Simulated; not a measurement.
## Honeycomb GaP monolayer in a perpendicular field

What dipole does a perpendicular field induce in the honeycomb GaP monolayer, and does the gap follow? A positive field points along +c.

Program: an electronic-structure code. Level of theory: plane-wave DFT, PBE-D3(BJ), built-in PAW. Results are calculated unless marked as measured.

## Step 1: The structure

The cell holds 2 atoms: 1 P and 1 Ga. Its edges and angles: a = 3.900 Å, b = 3.900 Å, c = 31.800 Å, α = 90.0°, β = 90.0°, γ = 120.0°. Vacuum lies along c.

## Step 2: Relaxing the slab

The starting cell is a guess, so the in-plane lattice and the atoms are relaxed first, with the slab cut off from its images along the normal.

input.yaml reads:

```yaml
crystal:
  lattice:
    - [3.9, 0.0, 0.0]
    - [-1.95, 3.3774990748, 0.0]
    - [0.0, 0.0, 31.7999999994]
  atoms:
    - { symbol: P, position: [0.6666666667, 0.3333333333, 0.4937106918] }
    - { symbol: Ga, position: [0.3333333333, 0.6666666667, 0.5062893082] }
  periodic: [true, true, false]
kpoints:
  mp_grid: { grid: [12, 12, 1] }
hamiltonian:
  xc: pbe
  dispersion: d3bj
scf:
  occupations: { method: fermi_dirac, width: 0.05 }
  convergence: { dr2_threshold: 1.0e-09 }
relax:
  f_tol: 0.004
  max_steps: 90
  cell: {}
output:
  write_potential: true
  write_density: true
  volumetric_format: npy
```

Run with:

```console
dft run input.yaml --threads 2 --pin off --max-ram 3072MiB --backend cpu --events-out ev --progress --plain --runs-dir out
```

Numbers of over 12 decimals in the logs are rounded to 6 here.

The log of the run:

```text
Warning: relax.cell: scf.convergence.dr2_threshold = 1e-9 eV is looser than the 1.8491124255e-10 eV advised for a relaxation that steers and ends on the stress (1e-10 eV for each atom of the cell: 2, times the square of relax.cell.stress_2d_tol = 0.05 N/m over 10.4 Å (the atoms' height at the walk's start and 5 Å past either face), 4.808e-2 GPa, over a crystal's default 0.05). What an SCF threshold leaves in a stress goes as its square root, and in the free energy as the threshold itself, and one threshold admits the most on a small cell: [figures from the program's tests cut] Set scf.convergence.dr2_threshold to 1.8491124255e-10 eV or tighter. [rest of the remark cut]
Engine: dft, aarch64-unknown-linux-gnu
Pseudopotentials: kind: paw
Pseudopotential: P, paw, valence charge 5, recommended cutoff 420 eV (normal), P.paw
Pseudopotential: Ga, paw, valence charge 13, recommended cutoff 420 eV (normal), Ga.paw
Functional definition: PBE
  parameter kappa = 0.804
  parameter beta = 0.066725
  exchange = pbe_x(kappa = kappa, mu = beta*pi^2/3)
  correlation = pbe_c(beta = beta)
Crystal: 2 atoms, lattice volume = 418.877 Å³
Basis set: ecut = 420 eV, 8267 PW (Γ), exchange–correlation on 54×54×432 points (8 copies of the dense FFT grid, shifted against one another)
Bands: 13, of which v1, the nominal top of the filled ones, is band 9 counted from 1 (8 counted from 0)
Symmetry: 6 space group operations
Space group: P3m1 (ITA 156), of the structure as read, at distance tolerance 7.5e-5 Å
k-points: 19 of 144 (time reversal used)
Non-local potential: P, projectors of the file, l = 0: 2, l = 1: 2, l = 2: 2
Non-local potential: Ga, projectors of the file, l = 0: 2, l = 1: 2, l = 2: 3, l = 3: 1
PAW form: soft (Blöchl's): semilocal exchange-correlation on the pseudo side does not see the compensation charge
PAW one-centre angular grid: P, 110 points (default); XC on 64 Gauss nodes
PAW one-centre angular grid: Ga, 590 points (default); XC on 64 Gauss nodes
Initial density: superposition of atomic densities (neutral atoms: chi_scale 0, normalization atom), corrected by the library's trained network
Initial wavefunctions: pseudopotential atomic-orbital guess
Functional: x = pbe(κ = 0.804, μ = 0.219515), c = pbe(β = 0.066725)
SCF iter   1: F=—  HF=-4538.945216 eV  |F-HF|=—  |Δ(HF+E_count)|=         —  Δρ=1.20e-3  dr2=9.61e-3  ethr=1.77e-3  ⟨swp⟩=10.8  Hψ=2237  notcnv=0
preconditioner: auto → none  [insulator: Δε(μ)=1.603 eV  Ē_g=14.627 eV  σ=0.050 eV  W_gap=1.00  n_scr=16 (ndim 8)  ℏωp=7.7 eV  f_vac=0.839  D(μ)=0.00/eV (n_scr^D=0)  ε∞_Penn≈1.3]
SCF iter   2: F=—  HF=-4538.945193 eV  |F-HF|=—  |Δ(HF+E_count)|=   2.25e-5  Δρ=5.46e-4  dr2=3.69e-3  ethr=5.34e-5  ⟨swp⟩=3.7  Hψ=739  notcnv=0
SCF iter   3: F=—  HF=-4538.945373 eV  |F-HF|=—  |Δ(HF+E_count)|=   1.80e-4  Δρ=3.27e-4  dr2=2.28e-3  ethr=2.05e-5  ⟨swp⟩=3.8  Hψ=567  notcnv=0
SCF iter   4: F=—  HF=-4538.945229 eV  |F-HF|=—  |Δ(HF+E_count)|=   1.44e-4  Δρ=1.20e-4  dr2=9.09e-5  ethr=1.27e-5  ⟨swp⟩=2.4  Hψ=383  notcnv=0
SCF iter   5: F=—  HF=-4538.945316 eV  |F-HF|=—  |Δ(HF+E_count)|=   8.74e-5  Δρ=5.08e-5  dr2=1.01e-5  ethr=5.05e-7  ⟨swp⟩=3.4  Hψ=605  notcnv=0
SCF iter   6: F=—  HF=-4538.945339 eV  |F-HF|=—  |Δ(HF+E_count)|=   2.23e-5  Δρ=1.13e-5  dr2=3.50e-7  ethr=5.61e-8  ⟨swp⟩=3.3  Hψ=501  notcnv=0
SCF iter   7: F=—  HF=-4538.945359 eV  |F-HF|=—  |Δ(HF+E_count)|=   2.06e-5  Δρ=2.96e-6  dr2=2.32e-8  ethr=1.94e-9  ⟨swp⟩=2.9  Hψ=539  notcnv=0
SCF iter   8: F=—  HF=-4538.945359 eV  |F-HF|=—  |Δ(HF+E_count)|=   1.10e-7  Δρ=9.80e-7  dr2=3.47e-9  ethr=1.29e-10  ⟨swp⟩=2.8  Hψ=519  notcnv=0
SCF iter   9: F=-4538.945359 eV  HF=-4538.945359 eV  |F-HF|=9.68e-10  |Δ(HF+E_count)|=   5.77e-9  Δρ=1.72e-7  dr2=1.19e-10  ethr=5.56e-12  ⟨swp⟩=11.1  Hψ=1708  notcnv=0
SCF 1 converged in 9 iterations: F = -4538.945359 eV  dr2 = 1.19e-10
  greatest PAW one-centre occupation: 0.995 electrons in one spin orbital (limit 2), on the Ga atom at site 1 (counted from 0), in its partial waves of l = 2
relax step   1: F+E_penalty+E_count = -4538.94535932 eV  Δ(F+E_penalty+E_count) = +0.000e0 eV  max|allowed force component| = 3.139e-2 eV/Å  Δτ_max = 0.0000 Å  P = -0.473 N/m  Ω = 418.877 Å³  fix = [c, alpha, beta]  reactions: c +0.000 N/m  (9 SCF iters, accepted)
Crystal: 2 atoms, lattice volume = 416.777 Å³
Basis set: ecut = 420 eV, 8207 PW (Γ), exchange–correlation on 54×54×432 points (8 copies of the dense FFT grid, shifted against one another)
Initial density: handed on by an earlier stage of this run
Initial wavefunctions: those handed on with the density
iter 1 solved again at ethr=7.01e-7 eV; its pass at ethr=3.10e-3 eV (dr2=1.26e-4 eV) is discarded
SCF iter   1: F=—  HF=-4538.946882 eV  |F-HF|=—  |Δ(HF+E_count)|=         —  Δρ=1.37e-4  dr2=1.52e-4  ethr=7.01e-7  ⟨swp⟩=3.5  Hψ=1937  notcnv=0
preconditioner: auto → none  [insulator: Δε(μ)=1.706 eV  Ē_g=14.651 eV  σ=0.050 eV  W_gap=1.00  n_scr=16 (ndim 8)  ℏωp=7.7 eV  f_vac=0.837  D(μ)=0.00/eV (n_scr^D=0)  ε∞_Penn≈1.3]
SCF iter   2: F=—  HF=-4538.946838 eV  |F-HF|=—  |Δ(HF+E_count)|=   4.40e-5  Δρ=6.17e-5  dr2=4.38e-5  ethr=7.01e-7  ⟨swp⟩=3.1  Hψ=446  notcnv=0
SCF iter   3: F=—  HF=-4538.946841 eV  |F-HF|=—  |Δ(HF+E_count)|=   3.16e-6  Δρ=3.40e-5  dr2=2.63e-5  ethr=2.43e-7  ⟨swp⟩=2.8  Hψ=373  notcnv=0
SCF iter   4: F=—  HF=-4538.946836 eV  |F-HF|=—  |Δ(HF+E_count)|=   4.62e-6  Δρ=1.36e-5  dr2=7.10e-7  ethr=1.46e-7  ⟨swp⟩=2.0  Hψ=303  notcnv=0
SCF iter   5: F=—  HF=-4538.946854 eV  |F-HF|=—  |Δ(HF+E_count)|=   1.74e-5  Δρ=3.69e-6  dr2=4.87e-8  ethr=3.95e-9  ⟨swp⟩=3.1  Hψ=506  notcnv=0
SCF iter   6: F=—  HF=-4538.946854 eV  |F-HF|=—  |Δ(HF+E_count)|=   1.55e-8  Δρ=1.13e-6  dr2=4.35e-9  ethr=2.71e-10  ⟨swp⟩=2.6  Hψ=457  notcnv=0
SCF iter   7: F=-4538.946854 eV  HF=-4538.946854 eV  |F-HF|=2.38e-10  |Δ(HF+E_count)|=   3.91e-9  Δρ=2.22e-7  dr2=1.87e-10  ethr=5.56e-12  ⟨swp⟩=11.2  Hψ=1776  notcnv=0
SCF 2 converged in 7 iterations: F = -4538.946854 eV  dr2 = 1.87e-10
relax step   2: F+E_penalty+E_count = -4538.94685377 eV  Δ(F+E_penalty+E_count) = -1.494e-3 eV  max|allowed force component| = 2.073e-2 eV/Å  Δτ_max = 0.0006 Å  P = -0.242 N/m  Ω = 416.777 Å³  energy of the carried Pulay correction = +4.905e-5 eV  fix = [c, alpha, beta]  reactions: c -0.000 N/m  (7 SCF iters, accepted)
Crystal: 2 atoms, lattice volume = 414.686 Å³
Basis set: ecut = 420 eV, 8159 PW (Γ), exchange–correlation on 54×54×432 points (8 copies of the dense FFT grid, shifted against one another)
iter 1 solved again at ethr=7.01e-7 eV; its pass at ethr=3.10e-3 eV (dr2=1.26e-4 eV) is discarded
SCF iter   1: F=—  HF=-4538.947442 eV  |F-HF|=—  |Δ(HF+E_count)|=         —  Δρ=1.42e-4  dr2=1.52e-4  ethr=7.01e-7  ⟨swp⟩=3.7  Hψ=1978  notcnv=0
preconditioner: auto → none  [insulator: Δε(μ)=1.765 eV  Ē_g=14.669 eV  σ=0.050 eV  W_gap=1.00  n_scr=16 (ndim 8)  ℏωp=7.7 eV  f_vac=0.838  D(μ)=0.00/eV (n_scr^D=0)  ε∞_Penn≈1.3]
SCF iter   2: F=—  HF=-4538.947395 eV  |F-HF|=—  |Δ(HF+E_count)|=   4.67e-5  Δρ=5.77e-5  dr2=3.03e-5  ethr=7.01e-7  ⟨swp⟩=2.9  Hψ=433  notcnv=0
SCF iter   3: F=—  HF=-4538.947399 eV  |F-HF|=—  |Δ(HF+E_count)|=   4.07e-6  Δρ=3.19e-5  dr2=2.18e-5  ethr=1.68e-7  ⟨swp⟩=2.7  Hψ=377  notcnv=0
SCF iter   4: F=—  HF=-4538.947394 eV  |F-HF|=—  |Δ(HF+E_count)|=   4.47e-6  Δρ=1.43e-5  dr2=9.03e-7  ethr=1.21e-7  ⟨swp⟩=2.1  Hψ=302  notcnv=0
SCF iter   5: F=—  HF=-4538.947414 eV  |F-HF|=—  |Δ(HF+E_count)|=   1.94e-5  Δρ=3.84e-6  dr2=4.49e-8  ethr=5.02e-9  ⟨swp⟩=2.8  Hψ=467  notcnv=0
SCF iter   6: F=—  HF=-4538.947414 eV  |F-HF|=—  |Δ(HF+E_count)|=   2.35e-8  Δρ=1.01e-6  dr2=3.39e-9  ethr=2.50e-10  ⟨swp⟩=2.6  Hψ=458  notcnv=0
SCF iter   7: F=-4538.947414 eV  HF=-4538.947414 eV  |F-HF|=2.69e-10  |Δ(HF+E_count)|=   3.26e-9  Δρ=2.56e-7  dr2=2.21e-10  ethr=5.56e-12  ⟨swp⟩=11.1  Hψ=1736  notcnv=0
SCF 3 converged in 7 iterations: F = -4538.947414 eV  dr2 = 2.21e-10
relax step   3: F+E_penalty+E_count = -4538.94741396 eV  Δ(F+E_penalty+E_count) = -5.602e-4 eV  max|allowed force component| = 5.323e-3 eV/Å  Δτ_max = 0.0009 Å  P = +0.005 N/m  Ω = 414.686 Å³  energy of the carried Pulay correction = +9.814e-5 eV  fix = [c, alpha, beta]  reactions: c +0.000 N/m  (7 SCF iters, accepted)
[...]
relax step   4: F+E_penalty+E_count = -4538.94741995 eV  Δ(F+E_penalty+E_count) = -5.989e-6 eV  max|allowed force component| = 3.450e-3 eV/Å  Δτ_max = 0.0008 Å  P = +0.001 N/m  Ω = 414.762 Å³  energy of the carried Pulay correction = +9.635e-5 eV  fix = [c, alpha, beta]  reactions: c +0.000 N/m  (6 SCF iters, accepted)
Initial wavefunctions: pseudopotential atomic-orbital guess (no wavefunctions were taken with the density)
iter 1 solved again at ethr=7.58e-7 eV; its pass at ethr=3.10e-3 eV (dr2=1.36e-4 eV) is discarded
SCF iter   1: F=—  HF=-4538.947299 eV  |F-HF|=—  |Δ(HF+E_count)|=         —  Δρ=4.02e-6  dr2=1.88e-8  ethr=7.58e-7  ⟨swp⟩=4.1  Hψ=3135  notcnv=0
eigensolver tolerance schedule: the retry pair's looser diagonalisation over-reported the residual by 7247.24 of it (diagonalisation noise at an unbounded share of the residual, at the tolerance the schedule requests for it); recorded, not acted on — ethr = c·dr2/N_el stays at c = 1.0e-1
preconditioner: auto → none  [insulator: Δε(μ)=1.763 eV  Ē_g=14.667 eV  σ=0.050 eV  W_gap=1.00  n_scr=16 (ndim 8)  ℏωp=7.7 eV  f_vac=0.838  D(μ)=0.00/eV (n_scr^D=0)  ε∞_Penn≈1.3]
SCF iter   2: F=—  HF=-4538.947325 eV  |F-HF|=—  |Δ(HF+E_count)|=   2.60e-5  Δρ=2.58e-6  dr2=1.00e-8  ethr=1.05e-10  ⟨swp⟩=4.9  Hψ=783  notcnv=0
SCF iter   3: F=—  HF=-4538.947325 eV  |F-HF|=—  |Δ(HF+E_count)|=   9.83e-9  Δρ=7.18e-7  dr2=1.06e-8  ethr=5.58e-11  ⟨swp⟩=3.1  Hψ=457  notcnv=0
SCF iter   4: F=—  HF=-4538.947325 eV  |F-HF|=—  |Δ(HF+E_count)|=   1.24e-9  Δρ=4.19e-7  dr2=3.64e-9  ethr=5.58e-11  ⟨swp⟩=3.2  Hψ=448  notcnv=0
SCF iter   5: F=-4538.947325 eV  HF=-4538.947325 eV  |F-HF|=1.61e-10  |Δ(HF+E_count)|=  5.57e-10  Δρ=1.46e-7  dr2=1.80e-10  ethr=5.56e-12  ⟨swp⟩=13.9  Hψ=2469  notcnv=0
SCF 5 converged in 5 iterations: F = -4538.947325 eV  dr2 = 1.80e-10
relax step   5: F+E_penalty+E_count = -4538.94732519 eV  Δ(F+E_penalty+E_count) = +9.476e-5 eV  max|allowed force component| = 3.438e-3 eV/Å  Δτ_max = 0.0000 Å  P = +0.001 N/m  Ω = 414.762 Å³  fix = [c, alpha, beta]  reactions: c +0.000 N/m  stress off target by 9.79e-4 N/m on what of the cell is left free  SCF on the basis re-selected at this cell (its energy is not comparable with the rows above)  (5 SCF iters)
basis re-selected at this cell: Δ(F+E_penalty+E_count) = +9.476e-5 eV, ΔP = -0.000 N/m vs the last step (what re-selecting the basis moved, of the pressure what is left beyond the Pulay correction that the steps carried, after the strain that the cell walked since its last selection, with what the two solves' SCF thresholds leave and, on support functions, any second-order correction that the steps lacked; it is no m [...]
SCF converged after 5 iterations
Free energy (F): -4538.947325 eV
Harris-Foulkes:  -4538.947325 eV  (|F-HF|=1.61e-10)
Internal energy: -4538.947325 eV  (E = F + TS)
E sigma→0 (E₀):  -4538.947325 eV
Fermi energy:    -4.429666 eV
--- Per-component energies (eV) ---
  E_band       = -275.011080
  E_kinetic    = 184.167664
  E_local      = -18638.487027  (includes V_loc(G=0)·N_el)
  E_nonlocal   = 457.978303
  E_hartree    = 9127.733055
  E_xc         = -129.553475
  E_vxc        = -117.194538  (∫ρ·V_xc dr)
  E_paw        = -2557.159207  (= ΣΔE_a)
  E_vpaw       = -416.941793  (= ΣTr[D̂ρ^β])
  E_aug_tail   = -0.000112  (compensation charges beyond the density's cutoff)
  E_ewald      = 7016.631812
  E_disp       = -0.258339  (pairwise vdW)
  E_smearing   = -0.000000  (= −TS)
  E_closure    = -0.000000  (closes the sum)
  Σ components = -4538.947325   (vs F -4538.947325, Δ=0.00e0)
--- Forces (eV/Å), atoms counted from 1 ---
  atom   1  P     -0.00000000     0.00000000     0.00343522
  atom   2  Ga     0.00000000    -0.00000000    -0.00344031
  max |Σ_I F_I| component: 5.09e-6 eV/Å
--- 2D stress c σ (N/m, compression-positive) ---
        0.000979      -0.000000      -0.000000
       -0.000000       0.000979      -0.000000
       -0.000000      -0.000000       0.000000
  P = ½ c Tr σ = 0.0010 N/m
--- Band table (eV; the first three rows and the last of 19) ---
  k-point 0: bands = [... 5 lower, -16.3621, -7.6381, -5.7666, -5.7666, -3.5748, -1.5607, -0.4575, -0.4575]
  k-point 1: bands = [... 5 lower, -16.2904, -7.6054, -6.4449, -5.9068, -3.0030, -1.4729, -0.5171, -0.1945]
  k-point 2: bands = [... 5 lower, -16.0781, -7.9881, -7.1006, -6.2417, -2.4543, -1.3699, -0.1900, 0.0930]
  k-point 18: bands = [... 5 lower, -14.2926, -11.5221, -8.9340, -5.3375, -3.1534, 0.4045, 0.9199, 2.3651]
  the weakly bound empty levels are not read free of the cell's end (no_gap_told)
--- Relaxed structure (4 steps of the walk, 4 accepted, 1 SCFs on fresh bases) ---
  F+E_penalty+E_count = -4538.94732519 eV   max|allowed force component| = 3.438e-3 eV/Å   (the final SCF, on the basis selected at the relaxed cell)
  cell:  # Å, volume = 414.7620 Å³
    - [3.880794, 0, 0]
    - [-1.940397, 3.360866, 0]
    - [0, 0, 31.7999999994]
  atoms:
    - { symbol: P, position: [0.666667, 0.333333, 0.493746] }
    - { symbol: Ga, position: [0.333333, 0.666667, 0.506254] }
```

It took 23 s on 2 threads of Arm Neoverse V2, shared host; peak memory 0.57 GiB; 46 s of CPU time.

The steps of the relaxation:

```csv
step,energy less that of the first step (eV),largest force component (eV/Å),volume (Å³)
1,0.0000,0.0314,418.88
2,-0.0015,0.0207,416.78
3,-0.0021,0.0053,414.69
4,-0.0021,0.0034,414.76
5*,-0.0020,0.0034,414.76
```

Relaxation steps marked * repeat the geometry before them on a plane-wave basis chosen anew for their cell, so energy and pressure can jump there.

Forces are held to the 6 operations that the run works with; a distortion that breaks them can't arise in this run.

```csv
cell as run,before,after,change
a (Å),3.900,3.881,-0.5 %
b (Å),3.900,3.881,-0.5 %
```

Final coordinates:

```xyz
2
Lattice="3.8808 0.0000 0.0000 -1.9404 3.3609 0.0000 0.0000 0.0000 31.8000" Properties=species:S:1:pos:R:3
P     1.9404    1.1203   15.7011
Ga    0.0000    2.2406   16.0989
```

The lattice constant a goes from 3.900 to 3.881 Å.

(Part 1 of 2 ends here.)

[Logs are printed without paths, hosts, clocks, repeated set-up lines and the standing remarks that a program may print on its own settings, such as how far it seeks lower states.]

[Hosts, paths, dates, database ids (printed as entryN), source tags and the programs' standing remarks are cut or masked in the printed files.]

[Maps of the electrostatic potential energy from the program leave out the sawtooth potential of an applied field or a dipole correction, so their vacuum need not be flat; planar profiles and work functions include it.]
